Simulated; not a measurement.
# Simulated STM of honeycomb SnS, 3 layers, AB, part 2 of 4

What would an STM show on honeycomb SnS, 3 layers, AB at several biases?

Plane-wave DFT, PBE-D3(BJ), built-in PAW (the session's first sound run).

So far. Step 2 (Relaxing the slab): The lattice constant a goes from 3.750 to 3.741 Å.

**3. Images and spectra**

This step: plane-wave DFT, PBE-D3(BJ), built-in PAW; Tersoff-Hamann images.

In the Tersoff-Hamann model the current follows the density of the states between the Fermi level and the bias, at the tip's place. That density is a faint tail, so the mesh is dense, empty bands are added and converged tightly, and narrow windows give the spectrum.

The cell differs from the one that the last finished run ended in (c 51.780 → 28.087 Å).

Input file input.yaml:

```yaml
crystal:
  lattice:
    - [3.7407613627, 0.0, 0.0]
    - [-1.8703806813, 3.2395943696, 0.0]
    - [0.0, 0.0, 28.0866875442]
  atoms:
    - { symbol: S, position: [0.6666666667, 0.3333333333, 0.3026344772] }
    - { symbol: Sn, position: [0.3333333333, 0.6666666667, 0.3544546168] }
    - { symbol: S, position: [0.0, 0.0, 0.4599891224] }
    - { symbol: Sn, position: [0.6666666667, 0.3333333333, 0.5124825287] }
    - { symbol: S, position: [0.6666666667, 0.3333333333, 0.6449734544] }
    - { symbol: Sn, position: [0.3333333333, 0.6666666667, 0.6973655228] }
kpoints:
  mp_grid: { grid: [18, 18, 1] }
hamiltonian:
  xc: pbe
  dispersion: d3bj
scf:
  occupations: { method: fermi_dirac, width: 0.05 }
  convergence: { dr2_threshold: 1.0e-09 }
  n_extra_bands: 13
efield:
  axis: 3
  dipole_correction: true
  ramp_position: 0.97
  ramp_width: 0.06
output:
  band_densities:
    - { e_range: [-1.0, 0] }
    - { e_range: [-1.5, 0] }
    - { e_range: [-2.5, 0] }
    - { e_range: [0, 1.0] }
    - { e_range: [0, 1.5] }
    - { e_range: [0, 2.5] }
    - { e_range: [-3.0, -2.8] }
    - { e_range: [-2.8, -2.6] }
    - { e_range: [-2.6, -2.4] }
    - { e_range: [-2.4, -2.2] }
    - { e_range: [-2.2, -2.0] }
    - { e_range: [-2.0, -1.8] }
    - { e_range: [-1.8, -1.6] }
    - { e_range: [-1.6, -1.4] }
    - { e_range: [-1.4, -1.2] }
    - { e_range: [-1.2, -1.0] }
    - { e_range: [-1.0, -0.8] }
    - { e_range: [-0.8, -0.6] }
    - { e_range: [-0.6, -0.4] }
    - { e_range: [-0.4, -0.2] }
    - { e_range: [-0.2, 0.0] }
    - { e_range: [0.0, 0.2] }
    - { e_range: [0.2, 0.4] }
    - { e_range: [0.4, 0.6] }
    - { e_range: [0.6, 0.8] }
    - { e_range: [0.8, 1.0] }
    - { e_range: [1.0, 1.2] }
    - { e_range: [1.2, 1.4] }
    - { e_range: [1.4, 1.6] }
    - { e_range: [1.6, 1.8] }
    - { e_range: [1.8, 2.0] }
    - { e_range: [2.0, 2.2] }
    - { e_range: [2.2, 2.4] }
    - { e_range: [2.4, 2.6] }
    - { e_range: [2.6, 2.8] }
    - { e_range: [2.8, 3.0] }
  band_residual_tolerance: 0.0001
  dos: { projected: true, e_range: [-5, 4] }
  write_potential: true
  write_density: true
  volumetric_format: npy
```

The run is started by

```
$ dft run input.yaml --threads 4 --pin off --max-ram 6144MiB --backend cpu --events-out ev --progress --plain --runs-dir out
```

Numbers of over 12 decimals in the logs are rounded to 6 here.

What it wrote:

```text
[...]
Crystal: 6 atoms, lattice volume = 340.370 Å³
Basis set: ecut = 420 eV, 6669 PW (Γ)
Bands: 43, of which v1, the nominal top of the filled ones, is band 30 counted from 1 (29 counted from 0)
Symmetry: 6 space group operations
[...]
k-points: 37 of 324 (time reversal used)
[...]
SCF iter   1: F=—  HF=-20782.224664 eV  |F-HF|=—  |Δ(HF+E_count)|=         —  Δρ=2.33e-3  dr2=1.32e-1  ethr=1.77e-3  p=0.151 e·Å  D=8.01e-2 V/Å  ΔV_dip=-2.25 eV  dr2_dipole=1.82e-2  V_vac-E_F(+/−)=3.29/5.54 eV  ⟨swp⟩=8.3  Hψ=8080  notcnv=0  defer=56
efield: sawtooth ramp at fractional position 0.9700 (set: `efield.ramp_position`, or a place that a band, a saddle search or an elastic batch's reference lends), width 0.0600; the density the first Hamiltonian is built on has a dipole p = 0.151 e·Å; the dipole correction subtracts the counter field D = 8.01e-2 V/Å, which shifts the + side's vacuum level by -2.25 eV against the − side's; the planar-averaged density in the ramp window peaks in size at 1.4e-5 e/Å³
[...]
SCF iter   2: F=—  HF=-20782.214246 eV  |F-HF|=—  |Δ(HF+E_count)|=   1.04e-2  Δρ=2.58e-3  dr2=5.92e-1  ethr=2.20e-4  p=0.207 e·Å  D=1.10e-1 V/Å  ΔV_dip=-3.09 eV  dr2_dipole=3.77e-1  V_vac-E_F(+/−)=3.06/6.15 eV  ⟨swp⟩=3.1  Hψ=2614  notcnv=0  defer=168  recentre
[...]
SCF iter  13: F=-20782.194472 eV  HF=-20782.194472 eV  |F-HF|=4.04e-10  |Δ(HF+E_count)|=  3.20e-10  Δρ=2.18e-7  dr2=4.66e-10  ethr=1.67e-12  p=0.179 e·Å  D=9.52e-2 V/Å  ΔV_dip=-2.68 eV  dr2_dipole=5.60e-11  V_vac-E_F(+/−)=3.33/6.00 eV  ⟨swp⟩=17.6  Hψ=7466  notcnv=0
SCF 1 converged in 13 iterations: F = -20782.194472 eV  dr2 = 4.66e-10
[...]
SCF converged after 13 iterations
Free energy (F): -20782.194472 eV
[...]
Internal energy: -20782.188891 eV  (E = F + TS)
E sigma→0 (E₀):  -20782.191682 eV
Entropy (-TS):   -0.005581 eV (-0.930 meV/atom)
Fermi energy:    1.091202 eV
Dipole field:    D = 0.095238 V/Å  (p = 0.179143 e·Å, saw-weighted, corrected)
Work function:   Φ+ = 3.3258 eV   Φ− = 6.0008 eV
Levels:          The Fermi level and band energies are counted from a zero that moves with the ramp; work functions are not
[...]
--- Band table (eV; the first three rows and the last of 37) ---
  k-point 0: bands = [... 26 lower, -0.8177, -0.0509, -0.0509, 0.8209, 1.6625, 2.5954, 3.8514, 4.1432, ... 9 higher]
  k-point 1: bands = [... 26 lower, -0.7193, -0.2638, -0.0903, 0.8764, 1.8196, 2.7483, 3.9531, 4.1728, ... 9 higher]
  k-point 2: bands = [... 26 lower, -0.7522, -0.6138, -0.2000, 0.9423, 2.1472, 3.0245, 3.8174, 4.0958, ... 9 higher]
  k-point 36: bands = [... 26 lower, -1.5729, -1.5301, -0.8082, -0.0624, 1.2905, 2.0830, 2.7801, 2.9908, ... 9 higher]
--- Band densities, each state counted as filled ---
  window                                       electrons  max residual (eV)  cut levels
  e_range: [-1, 0]                              1.876543             4.6e-6           0
  e_range: [-1.5, 0]                            2.271605             4.6e-6           0
  e_range: [-2.5, 0]                            6.413580             4.7e-6           0
  e_range: [0, 1]                               2.475309             3.2e-5           0
  e_range: [0, 1.5]                             3.364198             3.2e-5           0
  e_range: [0, 2.5]                             7.061728             3.2e-5           0
  e_range: [-3, -2.8]                           0.802469             4.1e-6           0
  e_range: [-2.8, -2.6]                         1.592593             4.6e-6           0
  e_range: [-2.6, -2.4]                         1.481481             1.9e-6           0
  e_range: [-2.4, -2.2]                         0.685185             4.1e-6           0
  e_range: [-2.2, -2]                           0.697531             4.7e-6           0
  e_range: [-2, -1.8]                           0.759259             3.0e-6           0
  e_range: [-1.8, -1.6]                         0.740741             3.7e-6           0
  e_range: [-1.6, -1.4]                         0.629630             3.7e-6           0
  e_range: [-1.4, -1.2]                         0.111111             3.1e-6           0
  e_range: [-1.2, -1]                           0.172840             3.3e-6           0
  e_range: [-1, -0.8]                           0.685185             3.7e-6           0
  e_range: [-0.8, -0.6]                         0.370370             2.5e-6           0
  e_range: [-0.6, -0.4]                         0.259259             2.6e-6           0
  e_range: [-0.4, -0.2]                         0.265432             4.0e-6           0
  e_range: [-0.2, 0]                            0.296296             4.6e-6           0
  e_range: [0, 0.2]                             0.253086             1.8e-5           0
  e_range: [0.2, 0.4]                           0.481481             3.2e-5           0
  e_range: [0.4, 0.6]                           0.506173             2.1e-5           0
  e_range: [0.6, 0.8]                           0.444444             1.2e-5           0
  e_range: [0.8, 1]                             0.790123             1.2e-5           0
  e_range: [1, 1.2]                             0.444444             1.2e-5           0
  e_range: [1.2, 1.4]                           0.370370             8.0e-6           0
  e_range: [1.4, 1.6]                           0.154321             5.6e-6           0
  e_range: [1.6, 1.8]                           0.271605             6.4e-6           0
  e_range: [1.8, 2]                             0.623457             5.4e-6           0
  e_range: [2, 2.2]                             1.092593             1.0e-5           0
  e_range: [2.2, 2.4]                           0.962963             1.4e-5           0
  e_range: [2.4, 2.6]                           0.962963             3.0e-5           0
  e_range: [2.6, 2.8]                           0.543210             1.9e-5           0
  e_range: [2.8, 3]                             1.419753             2.7e-5           0
```

Wall time 23 s (4 threads of Intel Xeon Platinum 8259CL at 2.50GHz (Skylake/Cascade Lake), shared host); peak memory 1.1 GiB; 86 s of CPU time.

Numbers from this step:

```
energy at zero smearing        : -20782.1917 eV
dipole along the normal        : 0.1791 e·Å
decay constant at -1 V         : 0.9160 Å⁻¹
decay constant at -1.5 V       : 0.9176 Å⁻¹
decay constant at -2.5 V       : 1.193 Å⁻¹
decay constant at +1 V         : 0.8897 Å⁻¹
decay constant at +1.5 V       : 0.7851 Å⁻¹
step between the vacuum levels : -2.675 eV
```

Tip height over the top atom over a1 and a2. Constant current at the density 4.046e-03 e/Å^3, sample bias +1.5 V.

Ten even steps from '0' (2.06 Å) to '9' (2.66 Å):
```
999998887766555667788899999
999998877655555567788999999
999988776554445567788999999
999887765444444567788999999
988877654333334567788899999
888776543222234567788899999
887765432111234567788888888
877654321001234567788888888
776543210001234567778888887
765543210012345567777777777
665443211123445667777777777
655443222234455666777777766
655443333344556666667766666
655544444455566666666666666
665555555556666666666666666
666666666666666666666666666
777777777777666666666666667
777777777777766666666666777
888888888777766666666667777
888888888877776666666777788
889998888877776666667777888
999999988877766666667778889
999999988877766666677788899
999999988877766666777888999
999999988877666666778889999
999999988777666667778899999
999999888776666667788899999
```
Columns: a1 from 0 to 0.963; rows upwards: a2 from 0 to 0.963.

Tip height over the top atom over a1 and a2. Constant current at the density 1.707e-04 e/Å^3, sample bias +1 V.

Ten even steps from '_' (3.84 Å) to '@' (4.09 Å):
```
@@@@@@@@%%%%##****++++==========++++****##%%%%@@@@@@@@
@@@@@@%%%%##****++====--------====++****##%%%%@@@@@@@@
@@@@%%%%####**++==------::------==++**####%%%%@@@@@@@@
@@%%%%####**++==----::::::::----==++**####%%%%@@@@@@@@
%%%%####**++==--::::......::::--==++**####%%%%%%@@@@%%
%%##****++==--::....____....::--==++****##%%%%%%%%%%%%
##****++==--::....______....::--==++****####%%%%%%%%##
****++==--::....________....::--==++****######%%######
**++==----::..__________..::----==++****############**
++++==--::..____________..::--==++++****##########****
++==----::..__________..::----==++++******####******++
====--::::............::::--====++++**************++++
====----::::......::::----====++++****************++++
====------::::::::------====++++++**************++++++
======--------------======++++++****************++++++
++++================++++++++++******************++++++
++++++++++++++++++++++++++************************++++
******************************************************
******######******************************************
######################**************************######
%%%%%%%%%%%%%%##########********************##########
%%%%%%%%%%%%%%%%########******************########%%%%
@@@@@@@@@@%%%%%%%%####********************####%%%%%%%%
@@@@@@@@@@@@%%%%######******++++++******######%%%%@@@@
@@@@@@@@@@@@%%%%####****++++++++++++****####%%%%@@@@@@
@@@@@@@@@@%%%%####****++++++++++++++****####%%%%@@@@@@
@@@@@@@@@@%%%%##****++++========++++****##%%%%@@@@@@@@
```
Columns: a1 from 0 to 0.963; rows upwards: a2 from 0 to 0.963.

Tip height over the top atom over a1 and a2. Constant current at the density 4.913e-05 e/Å^3, sample bias -1.5 V.

Values in Å, 12 rows by 16 columns, each cell a mean:
```
2.45 2.46 2.48 2.50 2.52 2.53 2.55 2.55 2.55 2.54 2.53 2.51 2.49 2.47 2.46 2.45
2.47 2.49 2.51 2.54 2.56 2.58 2.59 2.59 2.58 2.57 2.55 2.52 2.49 2.47 2.46 2.45
2.48 2.51 2.55 2.58 2.60 2.61 2.62 2.61 2.60 2.57 2.54 2.51 2.48 2.46 2.45 2.46
2.50 2.54 2.57 2.60 2.62 2.63 2.62 2.61 2.59 2.56 2.52 2.49 2.46 2.44 2.45 2.47
2.52 2.55 2.58 2.61 2.62 2.62 2.61 2.59 2.56 2.53 2.49 2.45 2.43 2.43 2.45 2.48
2.52 2.56 2.58 2.60 2.61 2.60 2.58 2.56 2.52 2.48 2.44 2.41 2.40 2.41 2.44 2.48
2.52 2.55 2.57 2.58 2.58 2.56 2.54 2.51 2.47 2.43 2.40 2.38 2.38 2.41 2.44 2.48
2.51 2.53 2.54 2.55 2.54 2.52 2.49 2.45 2.42 2.39 2.37 2.36 2.38 2.41 2.44 2.48
2.49 2.50 2.51 2.50 2.49 2.47 2.44 2.42 2.39 2.37 2.37 2.37 2.39 2.42 2.44 2.47
2.47 2.48 2.48 2.47 2.46 2.44 2.43 2.41 2.40 2.40 2.40 2.41 2.42 2.43 2.45 2.46
2.45 2.45 2.45 2.45 2.45 2.45 2.45 2.45 2.45 2.45 2.45 2.45 2.45 2.45 2.45 2.45
2.45 2.45 2.46 2.46 2.48 2.48 2.49 2.50 2.50 2.50 2.49 2.48 2.47 2.46 2.45 2.45
```
Columns: a1 from 0 to 0.963; rows upwards: a2 from 0 to 0.963.

Tip height over the top atom over a1 and a2. Constant current at the density 1.296e-03 e/Å^3, sample bias -2.5 V.

Ten even steps from '_' (2.09 Å) to '@' (2.76 Å):
```
::::----====++++****##############****++++====----::::
::----====++****########%%%%########****++====----::::
----====++****####%%%%%%%%%%%%%%####****++====----::::
--====++****##%%%%%%%%%%%%%%%%%%%%##****++====--------
====++****##%%%%%%@@@@@@@@@@%%%%%%##****++====--------
==++****##%%%%@@@@@@@@@@@@@@@@%%%%##****++==----------
++++**##%%%%@@@@@@@@@@@@@@@@@@%%%%##**++++==--------==
++**####%%%%@@@@@@@@@@@@@@@@%%%%####**++==----------==
++**##%%%%@@@@@@@@@@@@@@@@@@%%%%##**++++==--------==++
**####%%%%@@@@@@@@@@@@@@@@%%%%####**++==----::----==++
**####%%%%@@@@@@@@@@@@@@%%%%####**++==----::::----==++
**##%%%%%%@@@@@@@@@@@@%%%%%%##**++==----::::::----==++
**##%%%%%%@@@@@@@@@@%%%%%%##**++++==--::....::--==++++
**####%%%%%%@@@@%%%%%%####**++++==--::......::--==++++
**####%%%%%%%%%%%%%%####**++++==--::........::--==++++
**######%%%%%%%%######**++++==--::..______..::--==++++
****##############****++====--::..________..::--====++
++****************++++==----::..__________..::----==++
++++**********++++++==----::....________....::----==++
++++++++++++++++====----::......______......::----====
================------::::................::::------==
============--------::::::::::::::::::::::::::--------
------------------------------------------------------
--------------------------==========------------------
::::::::----------========++++++++========----------::
::::::::------====++++++++++++++++++++++====------::::
::::::----====++++++****************++++++====----::::
```
Columns: a1 from 0 to 0.963; rows upwards: a2 from 0 to 0.963.

Density over a1 and a2. Constant height 4 Å over the top atom, sample bias +1.5 V.

Ten even steps from '_' (3.73 × 1e-4 e/Å³) to '@' (4.45 × 1e-4 e/Å³):
```
@@@@@@%%%%##**++++==--------------==++++**##%%%%@@@@@@
@@@@%%%%##****++==----::::::::----==++****##%%%%@@@@@@
@@%%%%##****++==----::::::::::----==++****##%%%%@@@@@@
%%%%##****++==--::::........::::--==++****##%%%%@@@@@@
%%##****++==--::::..........::::--==++****##%%%%%%%%%%
##****++==--::....________....::--==++****####%%%%%%##
**++++==--::....__________....::--==++++**############
++++==--::::..____________..::::--==++++****######****
++==----::..______________..::----==++++************++
==----::....____________....::----==++++++******++++++
==--::::....__________....::::--====++++++++++++++++==
----::::....________....::::----====++++++++++++++====
----::::..............::::------======++++++++======--
----::::::::....::::::::------========++++++========--
--------::::::::::----------========================--
==--------------------================================
======================================================
++++++++++++++++++++++++++======================++++++
++++**********++++++++++++++++============++++++++++++
********************++++++++++==========++++++++++****
################******++++++++========++++++++******##
%%%%%%%%%%%%######****++++++==========++++++****######
%%%%%%%%%%%%%%####****++++============++++****####%%%%
@@@@@@@@@@%%%%####**++++++==========++++++**####%%%%@@
@@@@@@@@@@%%%%##****++++============++++****##%%%%@@@@
@@@@@@@@@@%%####**++++====------====++++**####%%@@@@@@
@@@@@@@@%%%%##**++++====--------====++++**##%%%%@@@@@@
```
Columns: a1 from 0 to 0.963; rows upwards: a2 from 0 to 0.963.

[end of part 2 of 4]

[Logs are printed without paths, hosts, clocks, repeated set-up lines and the standing remarks that a program may print on its own settings, such as how far it seeks lower states.]

[Hosts, paths, dates, database ids (printed as entryN), source tags and the programs' standing remarks are cut or masked in the printed files.]
